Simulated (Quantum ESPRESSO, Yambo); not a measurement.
# Quasiparticle gap of AlP (honeycomb monolayer) in Yambo, part 2 of 2

How does a plane-wave GW calculation on AlP (honeycomb monolayer) run from the first input to the gap?

Quantum ESPRESSO 7.5 and Yambo 5.3.0; PBE and many-body steps on it, plane waves. Known limits of the many-body steps: not at the basis limit.

So far. Step 3 (Bands along the symmetry lines): The gap is 2.300 eV, as in the run before at this level. Step 4 (Empty states on the mesh, 6×6×1 mesh, 496 bands): On this mesh the gap is 2.300 eV.

**5. Conversion and set-up**

This step: Yambo 5.3.0; conversion and set-up on PBE, plane waves, norm-conserving pseudopotentials.

The states are converted to the many-body program's format and the q mesh is built.

Launch:

```sh
(cd o/x.save; p2y > p2y.log; mv SAVE ../..); yambo > setup.log
```

The program printed:

```text
 Yambo, version 5.3.0

 [02] CORE Variables Setup
 =========================

  [02.01] Unit cells
  ==================

  Cell kind             :  HCP
  Atoms in the cell     :  Al  P
  number of Al atoms    :  1
  number of P  atoms    :  1

  List of atomic masses
  Mass of Al    :  26.98200
  Mass of P     :  30.97400

  List of atomic coordinates    : [cc]
  Al1       : -0.12029E-09   4.2984       13.184      order 1
  P1       :   3.72250   2.14919  13.27229  order 2

  Alat factors          :   7.44500   6.44756  26.45617 [a.u.]
  Direct lattice volume :   1269.95    [a.u.]
  Direct lattice vectors:  A[ 1 ]  A[ 2 ]  A[ 3 ]
   A[ 1 ]:   1.0000     -0.58618E-10   0.0000      [iru]
    7.4450     -0.37795E-09   0.0000      [cc]
   A[ 2 ]: -0.500000  1.000000  0.000000  [iru]
  -3.722500  6.447558  0.000000  [cc]
   A[ 3 ]:  0.000000  0.000000  1.000000  [iru]
    0.00000   0.00000  26.45617  [cc]

  Recip. lattice volume :  0.195323 [a.u.]
  Recip. lattice vectors:  B[ 1 ]  B[ 2 ]  B[ 3 ]
   B[ 1 ]:  1.000000  0.500000  0.000000  [iku]
   0.843947  0.487253 -0.000000  [cc]
   B[ 2 ]:  0.58618E-10   1.0000       0.0000      [iku]
   0.49471E-10  0.97451      -0.0000      [cc]
   B[ 3 ]:  0.000000  0.000000  1.000000  [iku]
  -0.000000 -0.000000  0.237494  [cc]

  [02.02] Symmetries
  ==================

  Inversion symmetry    : yes
  Spatial inversion     : no
  Inversion index       :   7
  K-space Time-reversal : yes
  Magnetic symmetries   : no
  Time-reversal derived K-space symmetries:   7  12
  Group table correct   : yes
  Symmetries units      :  [cc]

   [S  1]:   1.0000      0.37164E-26   0.0000      0.13278E-16   1.0000       0.0000       0.0000       0.0000       1.0000
   [S  2]: -0.500000  0.866025  0.000000 -0.866025 -0.500000  0.000000  0.000000  0.000000  1.000000
   [S  3]: -0.500000 -0.866025  0.000000  0.866025 -0.500000  0.000000  0.000000  0.000000  1.000000
   [S  4]:  -1.0000      0.10153E-09   0.0000      0.11724E-09   1.0000       0.0000       0.0000       0.0000       1.0000
   [S  5]:  0.500000  0.866025  0.000000  0.866025 -0.500000  0.000000  0.000000  0.000000  1.000000
   [S  6]:  0.500000 -0.866025  0.000000 -0.866025 -0.500000  0.000000  0.000000  0.000000  1.000000
   [S* 7]:  -1.0000     -0.37164E-26  -0.0000     -0.13278E-16  -1.0000      -0.0000      -0.0000      -0.0000      -1.0000
   [S* 8]:  0.500000 -0.866025 -0.000000  0.866025  0.500000 -0.000000 -0.000000 -0.000000 -1.000000
   [S* 9]:  0.500000  0.866025 -0.000000 -0.866025  0.500000 -0.000000 -0.000000 -0.000000 -1.000000
   [S*10]:   1.0000     -0.10153E-09  -0.0000     -0.11724E-09  -1.0000      -0.0000      -0.0000      -0.0000      -1.0000
   [S*11]: -0.500000 -0.866025 -0.000000 -0.866025  0.500000 -0.000000 -0.000000 -0.000000 -1.000000
   [S*12]: -0.500000  0.866025 -0.000000  0.866025  0.500000 -0.000000 -0.000000 -0.000000 -1.000000

  [02.03] Reciprocal space
[...]
IBZ K-points                                      :   7
  BZ  K-points                                      :   36

  K/Q-points units:
  rlu = crystal or reduced units; cc = cartesian coordinates; iku = interal k-units

  K [1]          [rlu]:  0.000000  0.000000  0.000000
         WF components:   4557
  K [2]          [rlu]: -0.25691E-26  0.16667       0.0000
         WF components:   4612
  K [3]          [rlu]: -0.51383E-26  0.33333       0.0000
         WF components:   4624
  K [4]          [rlu]:  0.16109E-25 -0.50000       0.0000
         WF components:   4636
  K [5]          [rlu]:  0.166667  0.166667  0.000000
         WF components:   4645
  K [6]          [rlu]:  0.166667  0.333333  0.000000
         WF components:   4639
  K [7]          [rlu]:  0.333333  0.333333  0.000000
         WF components:   4671

  [02.05] Energies & Occupations
  ==============================

  [X] === General ===
  [X] Electronic Temperature                        :  0.000000  0.000000 [eV K]
  [X] Bosonic    Temperature                        :  0.000000  0.000000 [eV K]
  [X] Finite Temperature mode                       : no
  [X] El. density                                   :  0.42511E+23 [cm-3]
  [X] Fermi Level                                   : -3.075936 [eV]

  [X] === Gaps and Widths ===
  [X] Conduction Band Min                           :  2.300419 [eV]
  [X] Valence Band Max                              :  0.000000 [eV]
  [X] Filled Bands                                  :   4
  [X] Empty Bands                                   :     5   496
  [X] Direct Gap                                    :  2.626821 [eV]
  [X] Direct Gap localized at k                     :   4
  [X] Indirect Gap                                  :  2.300419 [eV]
  [X] Indirect Gap between kpts                     :   7   1
  [X] Last valence band width                       :  1.256434 [eV]
  [X] 1st conduction band width                     :  1.684513 [eV]

  E @ K [1]:  [eV]
  -10.58550  -1.88921  -0.94448  -0.94448   2.30042   4.38614   4.55057   4.55057
  occ @ K [1]
[...]
E @ K [2]:  [eV]
[...]
occ @ K [2]
[...]
E @ K [3]:  [eV]
[...]
occ @ K [3]
[...]
E @ K [4]:  [eV]
[...]
occ @ K [4]
[...]
E @ K [5]:  [eV]
[...]
occ @ K [5]
[...]
E @ K [6]:  [eV]
[...]
occ @ K [6]
[...]
E @ K [7]:  [eV]
  -9.078713 -5.051196 -3.481763  0.000000  2.638939  5.405192  5.857257  6.342617
  occ @ K [7]
   2.000000  2.000000  2.000000  2.000000  0.000000  0.000000  0.000000  0.000000

 [03] Transferred momenta grid and indexing
 ==========================================

 IBZ Q-points                                      :   7
 BZ  Q-points                                      :   36

 K/Q-points units:
 rlu = crystal or reduced units; cc = cartesian coordinates; iku = interal k-units

 Q [1]          [rlu]:  0.000000  0.000000  0.000000
 Q [2]          [rlu]:  0.25553E-17  0.16667       0.0000
 Q [3]          [rlu]:  0.51105E-17  0.33333       0.0000
 Q [4]          [rlu]: -0.76658E-17 -0.50000       0.0000
 Q [5]          [rlu]:  0.166667  0.166667  0.000000
 Q [6]          [rlu]:  0.166667  0.333333  0.000000
 Q [7]          [rlu]:  0.333333  0.333333  0.000000

  [03.01] X indexes
  =================

   [03.01.01] Sigma indexes
   ========================

 [06] Game Over & Game summary
```

Hardware: 1 MPI rank of Arm Neoverse V1, shared host.

**6. Screening and self-energy, 6×6×1 mesh, 233 bands, screening to 176.9 eV**

Now the one-shot GW correction: screening in the RPA, then the self-energy of the levels asked for.

This step: G0W0 on PBE, plane waves, norm-conserving pseudopotentials.

Input file gw2.in:

```
HF_and_locXC
gw0
dyson
ppa
em1d
rim_cut
rim_w
RandQpts= 3000000
RandGvec= 100 RL
CUTGeo= "slab z"
RandGvecW= 9 RL
EXXRLvcs= 36 Ry
VXCRLvcs= 144 Ry
Chimod= "HARTREE"
% BndsRnXp
 1 | 233 |
%
NGsBlkXp= 13 Ry
% LongDrXp
 1 | 1 | 0 |
%
% GbndRnge
 1 | 233 |
%
DysSolver= "n"
ExtendOut
PPAPntXp= 27.21138 eV
% QPkrange
 7 | 7 | 3 | 6 |
 1 | 1 | 3 | 6 |
 4 | 4 | 3 | 6 |
%
```

Launch:

```sh
OMP_NUM_THREADS=1 mpirun -n 4 yambo -F gw2.in -J gw2 -C gw2 > gw2.log
```

The program printed:

```text
 Yambo, version 5.3.0

 [02] CORE Variables Setup
 =========================

  [... cell, symmetries and grids as in the set-up ...]

  [02.05] Energies & Occupations
  ==============================

  [X] === General ===
  [X] Electronic Temperature                        :  0.000000  0.000000 [eV K]
  [X] Bosonic    Temperature                        :  0.000000  0.000000 [eV K]
  [X] Finite Temperature mode                       : no
  [X] El. density                                   :  0.42511E+23 [cm-3]
  [X] Fermi Level                                   : -3.075936 [eV]

  [X] === Gaps and Widths ===
  [X] Conduction Band Min                           :  2.300419 [eV]
  [X] Valence Band Max                              :  0.000000 [eV]
  [X] Filled Bands                                  :   4
  [X] Empty Bands                                   :     5   496
  [X] Direct Gap                                    :  2.626821 [eV]
  [X] Direct Gap localized at k                     :   4
  [X] Indirect Gap                                  :  2.300419 [eV]
  [X] Indirect Gap between kpts                     :   7   1
  [X] Last valence band width                       :  1.256434 [eV]
  [X] 1st conduction band width                     :  1.684513 [eV]

 [03] Transferred momenta grid and indexing
 ==========================================

 IBZ Q-points                                      :   7
 BZ  Q-points                                      :   36

 K/Q-points units:
 rlu = crystal or reduced units; cc = cartesian coordinates; iku = interal k-units

 Q [1]          [rlu]:  0.000000  0.000000  0.000000
 Q [2]          [rlu]:  0.25553E-17  0.16667       0.0000
 Q [3]          [rlu]:  0.51105E-17  0.33333       0.0000
 Q [4]          [rlu]: -0.76658E-17 -0.50000       0.0000
 Q [5]          [rlu]:  0.166667  0.166667  0.000000
 Q [6]          [rlu]:  0.166667  0.333333  0.000000
 Q [7]          [rlu]:  0.333333  0.333333  0.000000

 [04] Coloumb potential Random Integration (RIM)
 ===============================================

 Performing RIM of v_slab

  [04.01] RIM initialization
  ==========================

  * Diagonal components only detected *

  8 x (sBL volume)        :  0.043405 [a.u.]
  sBZ random points       :  3000000
  Points outside the sBZ  :  24001124
  RL volume               :  0.195323 [a.u.]
  Integrated volume       :  0.195314 [a.u.]

  [04.02] RIM integrals
  =====================

  Gamma point sphere radius             :  0.038136 [a.u.]
  Points outside the sphere             :  2398760
  [Int_sBZ(q=0) 1/q^2]*(Vol_sBZ)^(-1/3) =:  7.424253
                                 should be <:  7.795600

  Summary of Coulomb integrals for non-metallic bands |Q|[au] RIM/Bare

  Q [1] 0.100000E-4 0.952365 * Q [2] 0.162418 0.969148
  Q [5] 0.281316 1.015429 * Q [3] 0.324835 1.017675
  Q [6] 0.429717 1.015714 * Q [4] 0.487253 1.013865
  Q [7] 0.562631 1.010818
  Non-periodic chartesian directions : none
  Optical renormalization            :  26.45617 [au]
  Polarizability dimension           : length

 [05] Coloumb potential CutOffslab
 =================================

 Cut directionsZ
 Slab Cutoff:Z
 Symmetry test passed : yes

 [06] Dipoles
 ============

  [06.01] Setup: observables and procedures
  =========================================

 [07] Dynamic Dielectric Matrix (PPA)
 ====================================

 [WR./gw2//ndb.pp]---------------------------------------------------------------
  Brillouin Zone Q/K grids (IBZ/BZ)                :    7   36    7   36
  RL vectors                                       :   5965 [WF]
  Coulomb cutoff potential                         : slab z
  Electronic Temperature                           :  0.000000 [K]
  Bosonic    Temperature                           :  0.000000 [K]
  PPA    diel. fun.  energies                      : Perdew, Burke & Ernzerhof(X)+Perdew, Burke & Ernzerhof(C)
  wavefunctions                                    : Perdew, Burke & Ernzerhof(X)+Perdew, Burke & Ernzerhof(C)
  Global Gauge                                     : length
  X matrix size                                    :  1033
  X band range                                     :    1  233
  X e/h energy range                               : -1.000000 -1.000000 [eV]
  X Time ordering                                  : R
  X Hxc Kernel                                     : HARTREE
  X Drude frequency                                :  0.000000  0.000000
  X poles                                          :  100.0000 [o/o]
  RL vectors in the sum                            :   5965
  [r,Vnl] included                                 : yes
  Field direction                                  :  0.707107E-5  0.707107E-5   0.00000
  BZ energy Double Grid                            : no
  BZ energy DbGd points                            : 0
  BZ Q point size factor                           : -1.000000
  X Optical Averaged directions                    : none

 [08] Local Exchange-Correlation + Non-Local Fock
 ================================================

 [VXC] Plane waves :   37019
 [EXS] Plane waves :   4581

 QP @ state[ 1 ] K range:  1  1
 QP @ state[ 1 ] b range:   3   6
 QP @ state[ 2 ] K range:   4   4
 QP @ state[ 2 ] b range:   3   6
 QP @ state[ 3 ] K range:   7   7
 QP @ state[ 3 ] b range:   3   6

 [xc] Functional : Perdew, Burke & Ernzerhof(X)+Perdew, Burke & Ernzerhof(C)
 [xc] LIBXC used to calculate xc functional
  PP Number of Atomic Species                      :  2
  NLCC RL compoments                               :   37019
  PP Number of Atomic Species                      :  2
  NLCC RL compoments                               :   37019

 [xc] E_xc :  -2.441927 [Ha]
      E_xc :  -4.883854 [Ry]

  Local XC kind (lXC) : Perdew, Burke & Ernzerhof(X)+Perdew, Burke & Ernzerhof(C)
  Non-Local XC kind (nlXC) : Hartree-Fock

  Corrections @ K [1] :  [eV]
 <3|nlXC|3> = -14.31080  0.62268E-17 <3|lXC|3> = -11.83385  0.18882E-15
 <4|nlXC|4> = -14.31080  0.83678E-17 <4|lXC|4> = -11.83385  0.94408E-16
 <5|nlXC|5> = -4.811952  0.69723E-17 <5|lXC|5> = -8.757693  0.000000
 <6|nlXC|6> = -1.573645 -0.31592E-18 <6|lXC|6> = -3.910474 -0.94408E-16

  Corrections @ K [4] :  [eV]
 <3|nlXC|3> = -14.22450  0.10212E-17 <3|lXC|3> = -11.30868 -0.14161E-15
 <4|nlXC|4> = -12.50822  0.82921E-18 <4|lXC|4> = -10.08302 -0.94408E-16
 <5|nlXC|5> = -4.796035  0.17145E-17 <5|lXC|5> = -8.795722  0.000000
 <6|nlXC|6> = -3.829246 -0.15579E-18 <6|lXC|6> = -7.325958 -0.59005E-17

  Corrections @ K [7] :  [eV]
 <3|nlXC|3> = -13.82670 -0.41652E-17 <3|lXC|3> = -10.31948 -0.11801E-15
 <4|nlXC|4> = -12.71635  0.36810E-17 <4|lXC|4> = -10.44496  0.000000
 <5|nlXC|5> = -3.740801  0.12943E-17 <5|lXC|5> = -7.378641 -0.47204E-16
 <6|nlXC|6> = -2.775458 -0.14374E-17 <6|lXC|6> = -6.563895 -0.11801E-15

  [08.01] Hartree-Fock occupations report
  =======================================

  [Hartree-Fock] === General ===
  [Hartree-Fock] Electronic Temperature             :  0.000000  0.000000 [eV K]
  [Hartree-Fock] Bosonic    Temperature             :  0.000000  0.000000 [eV K]
  [Hartree-Fock] Finite Temperature mode            : no
  [Hartree-Fock] El. density                        :  0.42511E+23 [cm-3]
  [Hartree-Fock] Fermi Level                        : -3.075936 [eV]

  [Hartree-Fock] === Gaps and Widths ===
  [Hartree-Fock] Conduction Band Min                :  2.617781 [eV]
  [Hartree-Fock] Valence Band Max                   : -0.352449 [eV]
  [Hartree-Fock] Filled Bands                       :   4
  [Hartree-Fock] Empty Bands                        :     5   496
  [Hartree-Fock] Direct Gap                         :  3.261208 [eV]
  [Hartree-Fock] Direct Gap localized at k          :   6
  [Hartree-Fock] Indirect Gap                       :  2.970230 [eV]
  [Hartree-Fock] Indirect Gap between kpts          :   6   3
  [Hartree-Fock] Last valence band width            :  3.068980 [eV]
  [Hartree-Fock] 1st conduction band width          :  3.702995 [eV]

 [09] Dyson equation: Newton solver
 ==================================

  [09.01] RIM-W interpolation
  ===========================

  [WARNING] RIM-W works only for 2D semiconductors with slab cutoff
  Found compatible q grid: 2D
  q_min[ 1 ]:  0.16667      0.14753E-12   0.0000     [rlu]
   0.166667  0.083333  0.000000 [iku]
  q_min[ 2 ]:  0.25553E-17  0.16667       0.0000     [rlu]
   0.97697E-11  0.16667       0.0000     [iku]
  G-vectors :   9
  G-vectors loaded:   61
  Number of interpolated frequencies:  2

  Evaluating coefficients q = 0
  Evaluating coefficients q = 0

  [09.02] RIM-W integrals
  =======================

  8 x (sBL volume)        :  0.043405 [a.u.]
  sBZ random points       :  3000000
  Points outside the sBZ  :  24001124
  RL volume               :  0.195323 [a.u.]
  Integrated volume       :  0.195314 [a.u.]

  [09.03] RIM integrals
  =====================

  Comparison between head Wc = W - v averages: < Wc > [au] RIM-W/RIM

   < -Wc [Q = 1] > 0.216507E-1 0.172442E-4 * < -Wc [Q = 2] > 0.004229 0.004066
   < -Wc [Q = 3] > 0.785837E-3 0.768835E-3 * < -Wc [Q = 4] > 0.260494E-3 0.256753E-3
   < -Wc [Q = 5] > 0.001150 0.001122 * < -Wc [Q = 6] > 0.375194E-3 0.370105E-3
   < -Wc [Q = 7] > 0.180158E-3 0.178860E-3

  Comparison between head Wc = W - v averages: < Wc > [au] RIM-W/RIM

   < -Wc [G = 1,G`=0] > 0.216507E-1 0.172442E-4 * < -Wc [G = 2,G`=0] >-0.001587 0.000000
   < -Wc [G = 3,G`=0] >-0.001587 0.000000 * < -Wc [G = 4,G`=0] > 0.101888E-3  0.00000
   < -Wc [G = 5,G`=0] > 0.101888E-3  0.00000 * < -Wc [G = 6,G`=0] >-0.355036E-4  0.00000
   < -Wc [G = 7,G`=0] >-0.355036E-4  0.00000 * < -Wc [G = 8,G`=0] >-0.232164E-5  0.00000
   < -Wc [G = 9,G`=0] >-0.232166E-5  0.00000

 [10] G0W0 (W PPA)
 =================

 [  GW  ] Bands range     :    1  233
 [GW/PPA] G damping       :  0.100000 [eV]

 QP @ state[ 1 ] K range:  1  1
 QP @ state[ 1 ] b range:   3   6
 QP @ state[ 2 ] K range:   4   4
 QP @ state[ 2 ] b range:   3   6
 QP @ state[ 3 ] K range:   7   7
 QP @ state[ 3 ] b range:   3   6

  Sc/G bands                                       :    1  233
  Sc/G damping                                     :  0.100000 ev
  Sc bands terminator                              : no
  Sx RL components                                 :   4581

  QP @ state[ 1 ] K range                          :  1  1
  QP @ state[ 1 ] b range                          :   3   6
  QP @ state[ 2 ] K range                          :   4   4
  QP @ state[ 2 ] b range                          :   3   6
  QP @ state[ 3 ] K range                          :   7   7
  QP @ state[ 3 ] b range                          :   3   6
  GF energies kind                                 : Perdew, Burke & Ernzerhof(X)+Perdew, Burke & Ernzerhof(C)
  GF WF`s kind                                     : Perdew, Burke & Ernzerhof(X)+Perdew, Burke & Ernzerhof(C)
  Xs energies kind                                 : Perdew, Burke & Ernzerhof(X)+Perdew, Burke & Ernzerhof(C)
  Xs WF`s kind                                     : Perdew, Burke & Ernzerhof(X)+Perdew, Burke & Ernzerhof(C)

 [14] Game Over & Game summary
```

This step gave:

```yaml
g0w0_gap_on_the_points_computed: 4.093 eV
starting_gap_on_the_mesh: 2.300 eV
k_of_the_valence_top: 0.3333, 0.3333, 0
k_of_the_conduction_bottom: 0, 0, 0
least_direct_g0w0_gap_on_the_computed_points: 4.296 eV
z_at_the_valence_top: 0.7465
z_at_the_conduction_bottom: 0.7727
```

The gap on the mesh goes from 2.30 eV to 4.09 eV, a correction of +1.79 eV.

Limits: finite bands, cutoff and mesh. v1 is the top filled band, c1 the lowest empty one. Levels before and after the correction, in eV, zero at the valence-band top of each column:

```
           conduction bottom  valence top
Kohn-Sham               2.30         0.00
     G0W0               4.09         0.00
```

```
                        level  energy (eV)
Kohn-Sham             Γ v2-v1       -0.944
Kohn-Sham                Γ c1        2.300
Kohn-Sham                Γ c2        4.386
Kohn-Sham  (0.333 0.333 0) v2       -3.482
Kohn-Sham  (0.333 0.333 0) v1        0.000
Kohn-Sham  (0.333 0.333 0) c1        2.639
Kohn-Sham  (0.333 0.333 0) c2        5.405
     G0W0             Γ v2-v1       -0.925
     G0W0                Γ c1        4.093
     G0W0                Γ c2        5.937
     G0W0  (0.333 0.333 0) v2       -3.588
     G0W0  (0.333 0.333 0) v1        0.000
     G0W0  (0.333 0.333 0) c1        4.296
     G0W0  (0.333 0.333 0) c2        7.167
```

**7. Where the time went**

Times are wall times on the hardware named with each run, good to a factor of about two.

```
                          step    time  memory (GiB)
                  ground state   3.6 s          0.25
bands along the symmetry lines   3.5 s          0.22
      empty states on the mesh    88 s           1.1
```

**8. What came out**

- PBE gap: 2.30 eV, indirect
- G0W0 gap on the mesh: 4.09 eV
- GW settings: 6×6×1 mesh, 233 bands, screening to 176.9 eV, Godby-Needs plasmon pole
- known limits: not at the basis limit

What this shows: G0W0 moves the gap on the mesh from 2.30 eV to 4.09 eV (+1.79 eV), with Z of 0.75 and 0.77 at the edges. Only 3 of the mesh's irreducible points were corrected, so a valley elsewhere could overtake. The dearest step here is «screening and self-energy». Bands and cutoff are finite, so the gap is not at the basis limit. The miss can reach some tenths of an eV and take either sign; the mesh is an error of its own. In the G0W0 run levels were corrected at 3 k points alone, so a gap called «on the mesh» is the least over those, and an edge elsewhere would be missed.

[Paths, hosts, dates, memory and timing lines, banners, echoed tables and standing remarks are left out of the program output.]

[Logs are printed without paths, hosts, clocks, repeated set-up lines and the standing remarks that a program may print on its own settings, such as how far it seeks lower states.]

[Runs of the session that timed out or met a known fault of the program may be left out.]

[Hosts, paths, dates, database ids (printed as entryN), source tags and the programs' standing remarks are cut or masked in the printed files.]
